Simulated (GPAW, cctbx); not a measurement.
# Bonding in Cd3GePt3Pb2 as X-rays see it

Question: by how much does bonding change the X-ray structure factors of Cd3GePt3Pb2, how firmly does DFT give the change, and what does a routine refinement make of it?

The cell comes from substitution in a known structure type and wasn't matched to any measured phase. All numbers below are calculated.

## 1. Find the equilibrium geometry

The density hangs on the geometry, so cell and atoms are relaxed first, with the symmetry held. The cutoff is set higher than for the density because stress converges slowly with plane waves.

Settings: GPAW 26.7.0, PBE, 570 eV, 5×3×3 k-points (along the axes of the calculation cell), Fermi–Dirac width 0.1 eV, BFGS to 0.03 eV/Å.

```text
cell
1.0
     0.000000000    0.000000000    4.012000000
     7.670000000    0.000000000    0.000000000
    -3.835000000    6.642414847    0.000000000
Pb Pt Cd Ge
2 3 3 1
Direct
0.000000000 0.666666667 0.333333333
0.000000000 0.333333333 0.666666667
0.000000000 0.000000000 0.259700000
0.000000000 0.740300000 0.740300000
0.000000000 0.259700000 0.000000000
0.500000000 0.000000000 0.591000000
0.500000000 0.409000000 0.409000000
0.500000000 0.591000000 0.000000000
0.500000000 0.000000000 0.000000000
```

```console
$ OMP_NUM_THREADS=1 mpirun -n 4 gpaw python run.py > gpaw.log
```

```text
BFGS:    0      -33.155462        0.811047
BFGS:    1      -33.208368        0.819546
BFGS:    2      -33.830303        0.630489
BFGS:    3      -33.970335        0.783470
...
BFGS:   20      -34.160192        0.145490
BFGS:   21      -34.165370        0.083311
BFGS:   22      -34.167804        0.020007
cell  4.1977 7.2605 7.2605  120.00 90.00 90.00
volume 191.633 A^3, largest force 0.019 eV/A, largest stress 0.15 GPa
```

After 22 steps the volume has changed by -6.2 % and the energy by -1.012 eV; the largest stress left is 0.15 GPa. It took 9.4 min on 4 cores of Arm Neoverse V2 (shared host), peak memory 1.5 GiB.

Relaxed structure: P-62m (no. 189), a = 7.2605 Å, b = 7.2605 Å, c = 4.1977 Å, α = 90.00°, β = 90.00°, γ = 120.00°.

```
atom  mult.    x       y    z
 Pb1      2  2/3     1/3    0
 Pt1      3    0  0.2282    0
 Cd1      3    0  0.6162  1/2
 Ge1      1    0       0  1/2
```

## 2. The all-electron density

X-rays see the whole electron density, so the PAW density is rebuilt with its core regions. Subtracting spherical free atoms from the same code cancels the cores and leaves the deformation density Δρ, the part due to bonding.

Settings: PBE, 450 eV, 6×4×4 k-points (along the axes of the calculation cell), Fermi–Dirac width 0.1 eV; primitive cell of 9 atoms.

```console
$ OMP_NUM_THREADS=1 mpirun -n 4 gpaw python run.py > gpaw.log
```

```text
|iter:   1|       0s |  -35.062023 | +0.11 |       |
|iter:   2|       2s |  -34.867631 | -1.78 | -1.37 |
|iter:   3|       4s |  -34.165145 | -1.30 | -1.40 |
...
|iter:  10|      19s |  -33.838877c| -5.99 | -4.46c|
|iter:  11|      22s |  -33.838869c| -6.67 | -4.78c|
|iter:  12|      24s |  -33.838871c| -7.50c| -5.24c|
```

```text
grid (42, 72, 72)  electrons 574.000  moved by bonding 1.676 e
deformation density beyond 0.5 A of the nuclei: max 0.057, min -0.204 e/A^3
atom        x       y       z   Voronoi charge  moment
Pb1    0.0000  0.6667  0.3333     -0.073       0.00
Pb2    0.0000  0.3333  0.6667     -0.073       0.00
Pt3    0.0000  0.0000  0.2282     -0.134       0.00
Pt4    0.0000  0.7718  0.7718     -0.134       0.00
Pt5    0.0000  0.2282  0.0000     -0.134       0.00
Cd6    0.5000  1.0000  0.6162      0.207       0.00
Cd7    0.5000  0.3838  0.3838      0.207       0.00
Cd8    0.5000  0.6162  0.0000      0.207       0.00
Ge9    0.5000  0.0000  0.0000     -0.075       0.00
mean inner potential of superposed free atoms 23.225 V
total magnetic moment 0.000 muB
```

Deformation density in a plane through the shortest contact of the Pt atom at the origin, in 0.01 e/Å³ (clipped at ±99); x from -1.6 to 4.3 Å, y from 2.4 down to -2.4 Å:

```text
  1  -5   .   .  -5   0   3   4   3   3   2   1  -1  -6   1   .
  1  -4  -5  -4  -2   2   3   3   4   4   3   2  -1  -6   2   .
  0  -1   0   2   3   3   3   2   3   4   3   2   1  -2  -6  -1
  0   1   4   5   3   2   2   2   3   3   3   1   1   1  -1  -4
  0   1   1   1   0  -2  -2   2   3   1  -2  -4  -3   0   1   0
  1   0  -3 -15   .   1  -2   2   3  -2  -4   .  -5  -2   2   2
  1   0  -2   .   .   .  -2   4   4  -3   .   .   .  -3   2   3
  2   1  -1  -3   . -16  -1   4   3  -3  -5   .  -5  -1   3   4
  2   2   1   0  -1  -2  -1   2   1  -1  -3  -2  -1   2   3   3
  1   2   2   2   0   0   0   1   0   0   2   4   5   3   2   2
  0   1   1   2   2   1   1   0   0   1   3   4   2  -1  -1   2
 -1   0   0   1   0   0   0   0   0   1  -1  -2  -8  -2  -3   0
  0  -1  -1  -2  -3  -2  -1   0   1   0  -3 -11   .   .  -3   1
```

Atoms in or within 0.15 Å of the plane: Pt (0.0, 0.0), Ge (2.7, 0.0) Å. Dots mark points within about 0.45 Å of a nucleus; large values next to them are atomic features.

Pt gains most (-0.13 e) and Cd loses most (+0.21 e), which isn't the order of electronegativity: valence and coordination count too, and Voronoi cells cut space at the midplane whatever the atoms' sizes. Such charges fall far short of formal ones, since overlapping free atoms already put density on their neighbours. Along the shortest contact from the Pt atom at the map's origin, Pt–Ge at 2.67 Å, Δρ is +0.05 e/Å³ at the midpoint: a modest build-up. At the midpoints of other shortest contacts it is +0.01 (Cd–Ge, 2.79 Å), +0.04 (Pt–Pt, 2.87 Å), +0.05 (Pb–Pt, 2.88 Å) and +0.01 (Pb–Cd, 3.08 Å) e/Å³. Point values carry grid noise of about 0.01 e/Å³. The run needed 12 iterations, 34 s.

## 3. From the density to structure factors

The Fourier components of Δρ, added to those of the free atoms, give the static X-ray structure factors; the Mott–Bethe relation turns them into the Fourier components V of the potential that fast electrons feel.

```text
static structure factors of the conventional cell: F in electrons, V (Mott-Bethe) in volts
   h  k  l      d  |F| table  |F| free   |F| DFT   change   |V| free  |V| DFT  change %
   1  0  0  6.2878    24.863    24.851    24.972    0.121     0.889    0.774    -12.9
   0  0  1  4.1977   210.558   210.107   210.614    0.507     5.013    4.799     -4.3
   1  1  0  3.6303    72.867    72.751    72.944    0.193     2.161    2.141     -0.9
   1  0  1  3.4912     9.004     8.965     8.881   -0.084     0.045    0.020    -54.5
   2  0  0  3.1439    59.724    59.612    59.730    0.118     0.954    0.926     -2.9
   1  1  1  2.7458   243.164   242.991   242.633   -0.358     7.503    7.568      0.9
   2  0  1  2.5164   204.250   204.133   203.878   -0.255     6.147    6.185      0.6
   2  1  0  2.3766   224.719   224.564   224.140   -0.424     6.026    6.084      1.0
   0  0  2  2.0989   456.879   456.483   455.720   -0.763    12.382   12.462      0.6
   3  0  0  2.0959   249.053   248.839   248.488   -0.351     7.004    7.041      0.5
   2  1  1  2.0681   191.069   190.945   190.584   -0.361     4.713    4.749      0.8
   1  0  2  1.9909    19.968    19.890    19.608   -0.282     0.559    0.586      4.8
   3  0  1  1.8752    41.654    41.807    41.717   -0.090     0.174    0.181      4.3
   1  1  2  1.8170    64.855    64.888    64.749   -0.138     1.207    1.212      0.5
```

The largest X-ray change is -0.76 e on 002, 0.2 % of |F|. For electrons V goes as (Z − F)/g², so a change of F counts against Z − F, which is small at low angle and wherever the atoms' terms cancel: |V| of 100 moves by -12.9 % (0.89 to 0.77 V) against +0.5 % in |F|. The last three rows still change by up to 0.28 e; the table stops while the angles are still low. The tabulated Hartree–Fock atoms differ from the free DFT atoms by up to 0.45 e, so the choice of reference atom matters too.

## 4. How cheap can the run be?

Cutoff and k-mesh: one is changed at a time, to find what the result needs.

| run | ΔF 002 (e) | ΔF 001 (e) | ΔF 210 (e) | q(Pt) (e) | moved (e) | time |
| --- | --- | --- | --- | --- | --- | --- |
| 450 eV 6×4×4 | -0.763 | +0.507 | -0.424 | -0.134 | 1.676 | 34 s |
| 250 eV 6×4×4 | -0.809 | +0.482 | -0.462 | -0.133 | 2.035 | 16 s |
| 350 eV 6×4×4 | -0.776 | +0.505 | -0.430 | -0.135 | 1.725 | 22 s |
| 750 eV 6×4×4 | -0.763 | +0.507 | -0.422 | -0.134 | 1.695 | 68 s |
| 450 eV 2×1×1 | -0.710 | +0.525 | -0.423 | -0.168 | 2.113 | 11 s |
| 450 eV 3×2×2 | -0.770 | +0.517 | -0.428 | -0.133 | 1.727 | 15 s |

Within 0.02 e of the base on all three: 450 eV 3×2×2, 350 eV 6×4×4 and 750 eV 6×4×4. The largest error, 0.053 e, comes with 450 eV 2×1×1. The moved charge is off by up to 26 % among these runs. Times are from shared hosts.

## 5. What a spherical-atom refinement makes of it

Routine crystallography fits spherical atoms. To see the bias, intensities are simulated from tabulated atoms plus the DFT change ΔF, so that bonding alone can misfit (12560 reflections of the full sphere, merged to the counts below, to 0.4 Å, 1 % proportional noise plus counting noise, assumed isotropic U as listed, Δρ smeared by the mean U) and refined with cctbx over different ranges.

```csv
range,data,R1,GooF,U Pb1 (true 0.0041),U Pt1 (true 0.0042),U Cd1 (true 0.0051),U Ge1 (true 0.0059),largest shift (Å),"Δρ max, min (e/Å³)"
all data,1204,0.0044,0.92,0.0041,0.0042,0.0051,0.0059,0.0000,"0.62, -0.72"
"low resolution, d > 0.84",145,0.0028,0.93,0.0041,0.0043,0.0052,0.0060,0.0002,"0.18, -0.23"
"high order, d < 0.75",997,0.0051,0.92,0.0041,0.0042,0.0051,0.0059,0.0001,"0.48, -0.50"
"occupancies free, d > 0.7",242,0.0029,0.91,0.0041,0.0042,0.0051,0.0058,0.0003,"0.21, -0.25"
```

With all data GooF is 0.92, so at this noise the bonding hardly shows; the top residual peak lies 1.50 Å from Cd and 2.23 Å from Pb. No U is off by more than 3 s.u. at low resolution. With Pb1 held at 1 and the scale free, the other occupancies refine to Pt1 0.999(0.001), Cd1 0.999(0.001) and Ge1 0.996(0.003), within three s.u. of full.

## 6. Answer

Bonding moves 1.68 e in the primitive cell of Cd3GePt3Pb2 and changes the structure factors of the conventional cell in the table above by at most 0.76 e (002, 0.2 %), and among reflections above 2 % of the strongest by up to 1.4 % (102). The shortest bond, Pt–Ge, has Δρ = +0.05 e/Å³ at its midpoint. Within 0.02 e of the base on all three: 450 eV 3×2×2, 350 eV 6×4×4 and 750 eV 6×4×4. The largest error, 0.053 e, comes with 450 eV 2×1×1. The moved charge is off by up to 26 % among these runs. With all data GooF is 0.92, so at this noise the bonding hardly shows. Limits: static density, frozen cores, no spin–orbit coupling.

[Outputs are excerpts: Python notices, other lines and further rows are left out; steps that failed or that the build refused (PBEsol, TPSS) are not shown.]

[Logs are printed without paths, hosts, clocks, repeated set-up lines and the standing remarks that a program may print on its own settings, such as how far it seeks lower states.]
